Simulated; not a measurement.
## Cl on Au(111): change of the work function

Wanted: Δφ(θ) for Cl/Au(111), starting from the fcc site.

Method: plane-wave DFT, PBE, built-in PAW.

### 1. The starting structure

The cell holds 4 atoms: 4 Au. Cell: a = 2.885 Å, b = 2.885 Å, c = 25.067 Å, α = 90.0°, β = 90.0°, γ = 60.0°. Vacuum lies along c.

### 2. The clean slab

The bare slab comes first, as the zero from which every change is counted. The two lowest layers are held at bulk places and the upper ones relax. The dipole correction removes the false field that a one-sided slab makes across the periodic vacuum, so each face gets a flat vacuum level of its own.

input.yaml

```yaml
crystal:
  lattice:
    - [2.8849956672, 0.0, 0.0]
    - [1.4424978336, 2.4984795376, 0.0]
    - [0.0, 0.0, 25.0667672949]
  atoms:
    - { symbol: Au, position: [0.0, 0.0, 0.3590411118] }
    - { symbol: Au, position: [0.3333333333, 0.3333333333, 0.4530137039] }
    - { symbol: Au, position: [0.6666666667, 0.6666666667, 0.5469862961] }
    - { symbol: Au, position: [0.0, 0.0, 0.6409588882] }
kpoints:
  mp_grid: { grid: [12, 12, 1] }
hamiltonian:
  xc: pbe
scf:
  occupations: { method: fermi_dirac, width: 0.1 }
  convergence: { dr2_threshold: 1.0e-08 }
efield:
  axis: 3
  dipole_correction: true
  ramp_position: 0.97
  ramp_width: 0.06
relax:
  f_tol: 0.02
  max_steps: 60
  constraints: [{ sites: [0, 1] }]
output:
  write_potential: true
  write_density: true
  volumetric_format: npy
```

Command:

```sh
$ dft run input.yaml --threads 4 --pin off --max-ram 12288MiB --backend cpu --events-out ev --progress --plain --runs-dir out
```

The runs that follow: the covered slab, k-mesh 4×4×1, coverage 0.111 ML; adsorbate added, k-mesh 6×6×1, coverage 0.25 ML; adsorbate added, k-mesh 6×6×1, coverage 0.5 ML; adsorbate added, k-mesh 12×12×1, coverage 1 ML; work function against coverage; the slab at 0.25 ML, atoms frozen; the substrate of the 0.25 ML cell alone; the adsorbate layer of the 0.25 ML cell alone; density difference at 0.25 ML; A changed input; A changed input: scf.n_extra_bands = 4 and basis.ecutwfc = "550 eV".

Q: Predict the dipole per adsorbate at 0.11 ML, positive end outwards.

Cl raises the work function of Au(111) at the lowest coverage, by 0.40 eV: the adsorbate layer has its negative end outwards. The dipole per adsorbate falls from 0.64 to 0.27 D as the layer fills. Neighbouring dipoles depolarise each other, and heights and bonding change with coverage too. At the highest coverage the adsorbates are pressed to about 2.9 Å, closer than unbonded atoms of this kind usually come, so a real layer may not reach it.

```
work function of the clean face                                                           : 5.16 eV
work function at 0.11 ML                                                                  : 5.56 eV
work function at 0.25 ML                                                                  : 5.97 eV
work function at 0.5 ML                                                                   : 6.57 eV
work function at 1 ML                                                                     : 6.67 eV
dipole per adsorbate at 0.11 ML, positive end outwards                                    : -0.64 D
step of the potential from the moved charge at 0.25 ML, upper less lower side, atoms held : 0.780 eV
```

The slab has 4 layers, at the tabulated experimental lattice constant, one starting site was run, and quantum-size effects of a slab this thin can reach one or two tenths of an eV.

Measured cost of this study's runs, whether or not they are used above, all on 4 threads of Arm Neoverse V2, shared host:

| run | level | formula | atoms | k-mesh | cutoff | wall time |
| --- | --- | --- | --- | --- | --- | --- |
| relaxation of atoms | PBE | Au | 4 | 12×12×1 | 420 eV | 10 s |
| relaxation of atoms | PBE | Au36Cl | 37 | 4×4×1 | 420 eV | 8.5 min |
| relaxation of atoms and DOS | PBE | Au16Cl | 17 | 6×6×1 | 420 eV | 2.3 min |
| relaxation of atoms and DOS | PBE | Au8Cl | 18 | 6×6×1 | 420 eV | 13 min |
| relaxation of atoms | PBE | Au4Cl | 5 | 12×12×1 | 420 eV | 20 s |
| SCF | PBE | Au16Cl | 17 | 6×6×1 | 420 eV | 35 s |
| SCF | PBE | Au | 16 | 6×6×1 | 420 eV | 32 s |
| SCF | PBE, spin-polarised | Cl | 1 | 6×6×1 | 420 eV | 4.4 s |
| relaxation of atoms (altered settings) | PBE | Au4Cl | 5 | 12×12×1 | 420 eV | 27 s |
| relaxation of atoms (altered settings) | PBE | Au | 4 | 12×12×1 | 550 eV | 13 s |

[Logs are printed without paths, hosts, clocks, repeated set-up lines and the standing remarks that a program may print on its own settings, such as how far it seeks lower states.]

[Hosts, paths, dates, database ids (printed as entryN), source tags and the programs' standing remarks are cut or masked in the printed files.]

[Maps of the electrostatic potential energy from the program leave out the sawtooth potential of an applied field or a dipole correction, so their vacuum need not be flat; planar profiles and work functions include it.]
